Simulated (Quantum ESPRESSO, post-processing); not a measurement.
# 1T-HfS2, 1 layer, rectangular cell: a series in strain along the first axis, part 7 of 7

Aim: how the results for 1T-HfS2, 1 layer, rectangular cell change with strain along the first axis.

Quantum ESPRESSO 7.5; plane-wave DFT, PBE, GBRV ultrasoft pseudopotentials.

So far. Step 9 (Relaxation with pw.x, 3 %): The relaxation lowers the energy by 3 meV an atom.

### 11. Relaxation with pw.x, 4 %

File m8.relax.in:

```
&control
  prefix = 'm8.relax'
  outdir = './out'
  pseudo_dir = './pseudo'
  nstep = 40
  forc_conv_thr = 0.0003
  calculation = 'relax'
  tstress = .true.
/
&system
  ibrav = 0
  nat = 6
  ntyp = 2
  ecutwfc = 50
  ecutrho = 250
  occupations = 'smearing'
  smearing = 'fd'
  degauss = 0.002
/
&electrons
  conv_thr = 1e-09
  mixing_beta = 0.4
  electron_maxstep = 120
  mixing_mode = 'plain'
/
&ions
/
ATOMIC_SPECIES
  S   32.0600  s_pbe_v1.4.uspp.F.UPF
  Hf  178.4900  hf_pbe_v1.uspp.F.UPF
CELL_PARAMETERS angstrom
  3.80089468616000 0.00000000000000 0.00000000000000
  0.00000000000000 6.32755467500000 0.00000000000000
  0.00000000000000 0.00000000000000 18.21215919100000
ATOMIC_POSITIONS crystal
  S   0.500000000000 0.166642535900 0.420767098700
  S   0.000000000000 0.666642506000 0.420767099700
  Hf  0.000000000000 0.000000000000 0.500000000000
  Hf  0.500000000000 0.500000000000 0.500000000000
  S   0.000000000000 0.333357493900 0.579232900300
  S   0.500000000000 0.833357464000 0.579232901300
K_POINTS automatic
  8 4 1 0 0 0
```

Command:

```
$ OMP_NUM_THREADS=1 mpirun -n 4 pw.x -nk 2 -in m8.relax.in > m8.relax.out
```

Output:

```text
[banner, memory and clock lines left out]
Program PWSCF v.7.5 starts
[...]
Message from routine setup:
[...]
number of electrons       =        48.00
     number of Kohn-Sham states=           29
     kinetic-energy cutoff     =      50.0000  Ry
     charge density cutoff     =     250.0000  Ry
[...]
number of k points=    15  Fermi-Dirac smearing, width (Ry)=  0.0020
[...]
Dense  grid:   197145 G-vectors     FFT dimensions: (  40,  64, 180)
[...]
negative rho (up, down):  2.293E-01 0.000E+00
     Starting wfcs are   42 randomized atomic wfcs
[...]
negative rho (up, down):  2.221E-01 0.000E+00
[...]
estimated scf accuracy    <       2.27169393 Ry
[...]
negative rho (up, down):  2.214E-01 0.000E+00
[...]
estimated scf accuracy    <       0.43699605 Ry
[...]
negative rho (up, down):  2.230E-01 0.000E+00
[...]
estimated scf accuracy    <       0.04546289 Ry
[...]
negative rho (up, down):  2.249E-01 0.000E+00
[...]
estimated scf accuracy    <       0.01792091 Ry
[...]
negative rho (up, down):  2.250E-01 0.000E+00
[...]
estimated scf accuracy    <       0.01280114 Ry
[...]
negative rho (up, down):  2.257E-01 0.000E+00
[...]
estimated scf accuracy    <       0.00050039 Ry
[...]
negative rho (up, down):  2.258E-01 0.000E+00
[...]
estimated scf accuracy    <       0.00021720 Ry
[...]
negative rho (up, down):  2.258E-01 0.000E+00
[...]
estimated scf accuracy    <       0.00000630 Ry
[...]
negative rho (up, down):  2.258E-01 0.000E+00
[...]
estimated scf accuracy    <       0.00000044 Ry
[...]
negative rho (up, down):  2.258E-01 0.000E+00
[...]
estimated scf accuracy    <       0.00000084 Ry
[...]
negative rho (up, down):  2.258E-01 0.000E+00
[...]
estimated scf accuracy    <       0.00000015 Ry
[...]
negative rho (up, down):  2.258E-01 0.000E+00
[...]
estimated scf accuracy    <          5.7E-09 Ry
[...]
negative rho (up, down):  2.258E-01 0.000E+00
[...]
the Fermi energy is    -1.6059 ev
!    total energy              =    -415.01429018 Ry
     estimated scf accuracy    <          1.8E-10 Ry
     smearing contrib. (-TS)   =      -0.00000000 Ry
     internal energy E=F+TS    =    -415.01429018 Ry
[...]
one-electron contribution =   -1231.19948383 Ry
     hartree contribution      =     614.53585785 Ry
     xc contribution           =    -185.07899621 Ry
     ewald contribution        =     386.72833201 Ry
     convergence has been achieved in  13 iterations
     negative rho (up, down):  2.258E-01 0.000E+00
[...]
Total force =     0.028453     Total SCF correction =     0.000025
[...]
negative rho (up, down):  2.258E-01 0.000E+00
[...]
negative rho (up, down):  2.258E-01 0.000E+00
[...]
negative rho (up, down):  2.258E-01 0.000E+00
[...]
estimated scf accuracy    <       0.00005081 Ry
[...]
negative rho (up, down):  2.258E-01 0.000E+00
[...]
estimated scf accuracy    <       0.00000703 Ry
[...]
negative rho (up, down):  2.258E-01 0.000E+00
[...]
estimated scf accuracy    <       0.00000111 Ry
[...]
negative rho (up, down):  2.258E-01 0.000E+00
[...]
estimated scf accuracy    <       0.00000068 Ry
[...]
negative rho (up, down):  2.258E-01 0.000E+00
[...]
estimated scf accuracy    <       0.00000013 Ry
[...]
negative rho (up, down):  2.258E-01 0.000E+00
[...]
estimated scf accuracy    <          2.2E-09 Ry
[...]
negative rho (up, down):  2.258E-01 0.000E+00
[...]
the Fermi energy is    -1.6079 ev
!    total energy              =    -415.01501719 Ry
     estimated scf accuracy    <          2.8E-10 Ry
     smearing contrib. (-TS)   =      -0.00000000 Ry
     internal energy E=F+TS    =    -415.01501719 Ry
[...]
one-electron contribution =   -1233.55314430 Ry
     hartree contribution      =     615.72168547 Ry
     xc contribution           =    -185.09512905 Ry
     ewald contribution        =     387.91157070 Ry
     convergence has been achieved in   7 iterations
     negative rho (up, down):  2.258E-01 0.000E+00
[...]
Total force =     0.022652     Total SCF correction =     0.000029
[...]
negative rho (up, down):  2.258E-01 0.000E+00
[...]
negative rho (up, down):  2.258E-01 0.000E+00
[...]
negative rho (up, down):  2.258E-01 0.000E+00
[...]
estimated scf accuracy    <       0.00006055 Ry
[...]
negative rho (up, down):  2.258E-01 0.000E+00
[...]
estimated scf accuracy    <       0.00000827 Ry
[...]
negative rho (up, down):  2.258E-01 0.000E+00
[...]
estimated scf accuracy    <       0.00000133 Ry
[...]
negative rho (up, down):  2.258E-01 0.000E+00
[...]
estimated scf accuracy    <       0.00000076 Ry
[...]
negative rho (up, down):  2.258E-01 0.000E+00
[...]
estimated scf accuracy    <       0.00000020 Ry
[...]
negative rho (up, down):  2.258E-01 0.000E+00
[...]
estimated scf accuracy    <          2.5E-09 Ry
[...]
negative rho (up, down):  2.258E-01 0.000E+00
[...]
estimated scf accuracy    <          4.1E-10 Ry
[...]
negative rho (up, down):  2.258E-01 0.000E+00
[...]
estimated scf accuracy    <          1.3E-10 Ry
[...]
negative rho (up, down):  2.258E-01 0.000E+00
[...]
the Fermi energy is    -1.6047 ev
!    total energy              =    -415.01562645 Ry
     estimated scf accuracy    <          7.6E-12 Ry
     smearing contrib. (-TS)   =      -0.00000000 Ry
     internal energy E=F+TS    =    -415.01562645 Ry
[...]
one-electron contribution =   -1236.10840981 Ry
     hartree contribution      =     617.00906713 Ry
     xc contribution           =    -185.11269653 Ry
     ewald contribution        =     389.19641277 Ry
     convergence has been achieved in   9 iterations
     negative rho (up, down):  2.258E-01 0.000E+00
[...]
Total force =     0.016296     Total SCF correction =     0.000004
[...]
negative rho (up, down):  2.258E-01 0.000E+00
[...]
negative rho (up, down):  2.258E-01 0.000E+00
[...]
negative rho (up, down):  2.258E-01 0.000E+00
[...]
estimated scf accuracy    <       0.00014927 Ry
[...]
negative rho (up, down):  2.257E-01 0.000E+00
[...]
estimated scf accuracy    <       0.00002743 Ry
[...]
negative rho (up, down):  2.257E-01 0.000E+00
[...]
estimated scf accuracy    <       0.00000352 Ry
[...]
negative rho (up, down):  2.257E-01 0.000E+00
[...]
estimated scf accuracy    <       0.00000347 Ry
[...]
negative rho (up, down):  2.257E-01 0.000E+00
[...]
negative rho (up, down):  2.257E-01 0.000E+00
[...]
estimated scf accuracy    <       0.00000029 Ry
[...]
negative rho (up, down):  2.257E-01 0.000E+00
[...]
estimated scf accuracy    <          6.9E-09 Ry
[...]
negative rho (up, down):  2.257E-01 0.000E+00
[...]
estimated scf accuracy    <          5.5E-10 Ry
[...]
negative rho (up, down):  2.257E-01 0.000E+00
[...]
estimated scf accuracy    <          5.2E-10 Ry
[...]
negative rho (up, down):  2.257E-01 0.000E+00
[...]
estimated scf accuracy    <          7.0E-11 Ry
[...]
negative rho (up, down):  2.257E-01 0.000E+00
[...]
estimated scf accuracy    <          5.9E-11 Ry
[...]
negative rho (up, down):  2.257E-01 0.000E+00
[...]
the Fermi energy is    -1.5933 ev
!    total energy              =    -415.01628327 Ry
     estimated scf accuracy    <          1.1E-11 Ry
     smearing contrib. (-TS)   =      -0.00000000 Ry
     internal energy E=F+TS    =    -415.01628327 Ry
[...]
one-electron contribution =   -1242.46700778 Ry
     hartree contribution      =     620.21334240 Ry
     xc contribution           =    -185.15657678 Ry
     ewald contribution        =     392.39395889 Ry
     convergence has been achieved in  11 iterations
     negative rho (up, down):  2.257E-01 0.000E+00
[...]
Total force =     0.002312     Total SCF correction =     0.000008
[...]
negative rho (up, down):  2.257E-01 0.000E+00
[...]
negative rho (up, down):  2.257E-01 0.000E+00
[...]
negative rho (up, down):  2.257E-01 0.000E+00
[...]
estimated scf accuracy    <       0.00000036 Ry
[...]
negative rho (up, down):  2.257E-01 0.000E+00
[...]
estimated scf accuracy    <       0.00000005 Ry
[...]
negative rho (up, down):  2.257E-01 0.000E+00
[...]
estimated scf accuracy    <          5.9E-09 Ry
[...]
negative rho (up, down):  2.257E-01 0.000E+00
[...]
estimated scf accuracy    <          2.0E-09 Ry
[...]
negative rho (up, down):  2.257E-01 0.000E+00
[...]
estimated scf accuracy    <          6.1E-10 Ry
[...]
negative rho (up, down):  2.257E-01 0.000E+00
[...]
estimated scf accuracy    <          1.5E-10 Ry
[...]
negative rho (up, down):  2.257E-01 0.000E+00
[...]
estimated scf accuracy    <          3.3E-11 Ry
[...]
negative rho (up, down):  2.257E-01 0.000E+00
[...]
the Fermi energy is    -1.5933 ev
!    total energy              =    -415.01628818 Ry
     estimated scf accuracy    <          4.4E-12 Ry
     smearing contrib. (-TS)   =      -0.00000000 Ry
     internal energy E=F+TS    =    -415.01628818 Ry
[...]
one-electron contribution =   -1242.44103220 Ry
     hartree contribution      =     620.20013109 Ry
     xc contribution           =    -185.15633050 Ry
     ewald contribution        =     392.38094342 Ry
     convergence has been achieved in   8 iterations
     negative rho (up, down):  2.257E-01 0.000E+00
[...]
Total force =     0.001928     Total SCF correction =     0.000004
[...]
negative rho (up, down):  2.257E-01 0.000E+00
[...]
WARNING: bfgs curvature condition failed, Theta= 0.972
[...]
negative rho (up, down):  2.257E-01 0.000E+00
[...]
negative rho (up, down):  2.257E-01 0.000E+00
[...]
estimated scf accuracy    <       0.00000046 Ry
[...]
negative rho (up, down):  2.257E-01 0.000E+00
[...]
estimated scf accuracy    <       0.00000007 Ry
[...]
negative rho (up, down):  2.257E-01 0.000E+00
[...]
estimated scf accuracy    <          9.8E-09 Ry
[...]
negative rho (up, down):  2.257E-01 0.000E+00
[...]
estimated scf accuracy    <          2.1E-09 Ry
[...]
negative rho (up, down):  2.257E-01 0.000E+00
[...]
estimated scf accuracy    <          3.3E-10 Ry
[...]
negative rho (up, down):  2.257E-01 0.000E+00
[...]
estimated scf accuracy    <          3.1E-11 Ry
[...]
negative rho (up, down):  2.257E-01 0.000E+00
[...]
estimated scf accuracy    <          6.4E-11 Ry
[...]
negative rho (up, down):  2.257E-01 0.000E+00
[...]
the Fermi energy is    -1.5935 ev
!    total energy              =    -415.01629268 Ry
     estimated scf accuracy    <          2.4E-12 Ry
     smearing contrib. (-TS)   =      -0.00000000 Ry
     internal energy E=F+TS    =    -415.01629268 Ry
[...]
one-electron contribution =   -1242.37318926 Ry
     hartree contribution      =     620.16582797 Ry
     xc contribution           =    -185.15578567 Ry
     ewald contribution        =     392.34685429 Ry
     convergence has been achieved in   8 iterations
     negative rho (up, down):  2.257E-01 0.000E+00
[...]
Total force =     0.001474     Total SCF correction =     0.000004
[...]
negative rho (up, down):  2.257E-01 0.000E+00
[...]
negative rho (up, down):  2.257E-01 0.000E+00
[...]
negative rho (up, down):  2.257E-01 0.000E+00
[...]
estimated scf accuracy    <       0.00000103 Ry
[...]
negative rho (up, down):  2.257E-01 0.000E+00
[...]
estimated scf accuracy    <       0.00000016 Ry
[...]
negative rho (up, down):  2.257E-01 0.000E+00
[...]
estimated scf accuracy    <       0.00000002 Ry
[...]
negative rho (up, down):  2.257E-01 0.000E+00
[...]
estimated scf accuracy    <          4.6E-09 Ry
[...]
negative rho (up, down):  2.257E-01 0.000E+00
[...]
estimated scf accuracy    <          6.5E-10 Ry
[...]
negative rho (up, down):  2.257E-01 0.000E+00
[...]
estimated scf accuracy    <          5.9E-11 Ry
[...]
negative rho (up, down):  2.257E-01 0.000E+00
[...]
estimated scf accuracy    <          1.3E-10 Ry
[...]
negative rho (up, down):  2.257E-01 0.000E+00
[...]
the Fermi energy is    -1.5936 ev
!    total energy              =    -415.01629718 Ry
     estimated scf accuracy    <          1.6E-12 Ry
     smearing contrib. (-TS)   =      -0.00000000 Ry
     internal energy E=F+TS    =    -415.01629718 Ry
[...]
one-electron contribution =   -1242.26887289 Ry
     hartree contribution      =     620.11310273 Ry
     xc contribution           =    -185.15495249 Ry
     ewald contribution        =     392.29442548 Ry
     convergence has been achieved in   8 iterations
     negative rho (up, down):  2.257E-01 0.000E+00
[...]
Total force =     0.000793     Total SCF correction =     0.000003
[...]
negative rho (up, down):  2.257E-01 0.000E+00
[...]
negative rho (up, down):  2.257E-01 0.000E+00
[...]
negative rho (up, down):  2.257E-01 0.000E+00
[...]
estimated scf accuracy    <       0.00000139 Ry
[...]
negative rho (up, down):  2.257E-01 0.000E+00
[...]
estimated scf accuracy    <       0.00000021 Ry
[...]
negative rho (up, down):  2.257E-01 0.000E+00
[...]
estimated scf accuracy    <       0.00000003 Ry
[...]
negative rho (up, down):  2.257E-01 0.000E+00
[...]
estimated scf accuracy    <          6.2E-09 Ry
[...]
negative rho (up, down):  2.257E-01 0.000E+00
[...]
estimated scf accuracy    <          9.0E-10 Ry
[...]
negative rho (up, down):  2.257E-01 0.000E+00
[...]
estimated scf accuracy    <          7.8E-11 Ry
[...]
negative rho (up, down):  2.257E-01 0.000E+00
[...]
estimated scf accuracy    <          1.8E-10 Ry
[...]
negative rho (up, down):  2.257E-01 0.000E+00
[...]
the Fermi energy is    -1.5939 ev
!    total energy              =    -415.01629902 Ry
     estimated scf accuracy    <          2.8E-12 Ry
     smearing contrib. (-TS)   =      -0.00000000 Ry
     internal energy E=F+TS    =    -415.01629902 Ry
[...]
one-electron contribution =   -1242.14669114 Ry
     hartree contribution      =     620.05134429 Ry
     xc contribution           =    -185.15398006 Ry
     ewald contribution        =     392.23302788 Ry
     convergence has been achieved in   8 iterations
     negative rho (up, down):  2.257E-01 0.000E+00
[...]
Total force =     0.000004     Total SCF correction =     0.000004
[...]
negative rho (up, down):  2.257E-01 0.000E+00
[...]
```

Run time: 11 min. Hardware: 4 MPI ranks of Arm Neoverse V1, shared host; peak memory 1.7 GiB; 43 min of CPU time.

The steps of the relaxation:

```csv
step,energy less that of the first step (eV),largest force (eV/Å)
1,0.0000,0.3658
2,-0.0099,0.2912
3,-0.0182,0.2095
4,-0.0255,0.0893
5,-0.0271,0.0297
6,-0.0272,0.0248
7,-0.0272,0.0190
8,-0.0273,0.0102
9,-0.0273,0.0000
```

The atoms that moved most (Å):

```csv
atom,dx,dy,dz,length
S6,0.000,0.016,-0.034,0.038
S1,0.000,-0.016,0.034,0.038
S2,0.000,-0.016,0.034,0.038
S5,0.000,0.016,-0.034,0.038
```

The relaxation lowers the energy by 5 meV an atom.

Numbers from this step:

| Quantity | Value |
| --- | --- |
| free energy | -5646.5844 eV |
| Fermi energy | -1.594 eV |

### 12. Ground state, 4 %

File m8.scf.in:

```
&control
  prefix = 'm8.scf'
  outdir = './out'
  pseudo_dir = './pseudo'
  calculation = 'scf'
  tprnfor = .true.
/
&system
  ibrav = 0
  nat = 6
  ntyp = 2
  ecutwfc = 40
  ecutrho = 200
  occupations = 'smearing'
  smearing = 'fd'
  degauss = 0.002
  nbnd = 28
/
&electrons
  conv_thr = 1e-09
  mixing_beta = 0.4
  electron_maxstep = 120
  mixing_mode = 'plain'
/
ATOMIC_SPECIES
  S   32.0600  s_pbe_v1.4.uspp.F.UPF
  Hf  178.4900  hf_pbe_v1.uspp.F.UPF
CELL_PARAMETERS angstrom
  3.80089468616000 0.00000000000000 0.00000000000000
  0.00000000000000 6.32755467500000 0.00000000000000
  0.00000000000000 0.00000000000000 18.21215919100000
ATOMIC_POSITIONS crystal
  S   0.500000000000 0.164039067000 0.422619042400
  S   0.000000000000 0.664039052500 0.422619042400
  Hf  0.000000000000 0.000000000000 0.500000000000
  Hf  0.500000000000 0.500000000000 0.500000000000
  S   0.000000000000 0.335960947400 0.577380957600
  S   0.500000000000 0.835960932900 0.577380957600
K_POINTS automatic
  8 4 1 0 0 0
```

Command:

```
$ OMP_NUM_THREADS=1 mpirun -n 4 pw.x -nk 2 -in m8.scf.in > m8.scf.out
```

Output:

```text
[banner, memory and clock lines left out]
Program PWSCF v.7.5 starts
[...]
Message from routine setup:
[...]
number of electrons       =        48.00
     number of Kohn-Sham states=           28
     kinetic-energy cutoff     =      40.0000  Ry
     charge density cutoff     =     200.0000  Ry
[...]
number of k points=    15  Fermi-Dirac smearing, width (Ry)=  0.0020
[...]
Dense  grid:   141079 G-vectors     FFT dimensions: (  36,  54, 160)
[...]
negative rho (up, down):  2.341E-01 0.000E+00
     Starting wfcs are   42 randomized atomic wfcs
[...]
negative rho (up, down):  2.253E-01 0.000E+00
[...]
estimated scf accuracy    <       2.28172629 Ry
[...]
negative rho (up, down):  2.241E-01 0.000E+00
[...]
estimated scf accuracy    <       0.42396181 Ry
[...]
negative rho (up, down):  2.255E-01 0.000E+00
[...]
estimated scf accuracy    <       0.04204068 Ry
[...]
negative rho (up, down):  2.273E-01 0.000E+00
[...]
estimated scf accuracy    <       0.01678620 Ry
[...]
negative rho (up, down):  2.271E-01 0.000E+00
[...]
estimated scf accuracy    <       0.01155910 Ry
[...]
negative rho (up, down):  2.278E-01 0.000E+00
[...]
estimated scf accuracy    <       0.00043001 Ry
[...]
negative rho (up, down):  2.278E-01 0.000E+00
[...]
estimated scf accuracy    <       0.00031803 Ry
[...]
negative rho (up, down):  2.278E-01 0.000E+00
[...]
estimated scf accuracy    <       0.00001505 Ry
[...]
negative rho (up, down):  2.278E-01 0.000E+00
[...]
estimated scf accuracy    <       0.00000059 Ry
[...]
negative rho (up, down):  2.278E-01 0.000E+00
[...]
estimated scf accuracy    <       0.00000064 Ry
[...]
negative rho (up, down):  2.278E-01 0.000E+00
[...]
estimated scf accuracy    <       0.00000041 Ry
[...]
negative rho (up, down):  2.278E-01 0.000E+00
[...]
estimated scf accuracy    <       0.00000003 Ry
[...]
negative rho (up, down):  2.278E-01 0.000E+00
[...]
estimated scf accuracy    <          2.6E-09 Ry
[...]
negative rho (up, down):  2.278E-01 0.000E+00
[...]
the Fermi energy is    -1.5464 ev
!    total energy              =    -415.01514237 Ry
     estimated scf accuracy    <          4.1E-10 Ry
     smearing contrib. (-TS)   =      -0.00000000 Ry
     internal energy E=F+TS    =    -415.01514237 Ry
[...]
one-electron contribution =   -1242.11470107 Ry
     hartree contribution      =     620.02644878 Ry
     xc contribution           =    -185.15991785 Ry
     ewald contribution        =     392.23302777 Ry
     convergence has been achieved in  14 iterations
     negative rho (up, down):  2.278E-01 0.000E+00
[...]
Total force =     0.000275     Total SCF correction =     0.000030
[...]
```

It took 67 s on 4 MPI ranks; peak memory 1.2 GiB; 4.4 min of CPU time.

This step gave:

- free energy: -5646.5687 eV
- Fermi energy: -1.546 eV
- valence top, on the run's zero: -2.283 eV
- conduction bottom, on the run's zero: -0.8167 eV
- gap by band count: 1.466 eV

### 13. The series side by side

The series in one table, energies over the lowest:

```csv
strain along the first axis,energy (eV),gap along the path (eV),upper vacuum level over the valence top of the mesh (eV),lower vacuum level over that top (eV)
-4 %,0.0963,0.9299,6.156,6.156
-3 %,0.0522,1.048,6.236,6.236
-2 %,0.0220,1.158,6.311,6.311
-1 %,0.0051,1.262,6.382,6.382
0 %,0.0000,1.354,6.446,6.446
1 %,0.0069,1.385,6.456,6.456
2 %,0.0246,1.413,6.463,6.463
3 %,0.0524,1.441,6.47,6.47
4 %,0.0903,1.466,6.476,6.476
```

### 14. The arithmetic

A parabola through the energies within ±2 % has E = 58.01 eV × ε² +0.068 eV × ε; for the curvature, over A = 23.125 Å² this is 58.01 × 2/23.125 × 16.02 = 80 N/m.

### 15. Summary of results

```yaml
in_plane_stiffness_along_the_strain: 80 N/m
gap_along_the_path_at_minus_4_and_at_4: 0.93, 1.47 eV
upper_vacuum_level_over_the_valence_top_of_the_mesh_at_minus_4_and_at_4: 6.16, 6.48 eV
lower_vacuum_level_over_that_top_at_minus_4_and_at_4: 6.16, 6.48 eV
```

In words: The series holds 9 members; in-plane stiffness along the strain: 80 N/m (PBE, GBRV ultrasoft). The energy is lowest near zero strain. From -4 % to 4 % the gap along the path rises from 0.93 to 1.47 eV. From -4 % to 4 % the upper vacuum level over the valence top of the mesh rises from 6.16 to 6.48 eV. From -4 % to 4 % the lower vacuum level over that top rises from 6.16 to 6.48 eV. Semilocal gaps are too small; the 1×1 cell can't ripple over many cells under compression as a free sheet would. No spin-orbit coupling.

[Logs are printed without paths, hosts, clocks, repeated set-up lines and the standing remarks that a program may print on its own settings, such as how far it seeks lower states.]

[Hosts, paths, dates, database ids (printed as entryN), source tags and the programs' standing remarks are cut or masked in the printed files.]

[Maps of the electrostatic potential energy from the unnamed code leave out the sawtooth potential of an applied field or a dipole correction, so their vacuum need not be flat; planar profiles and work functions include it.]
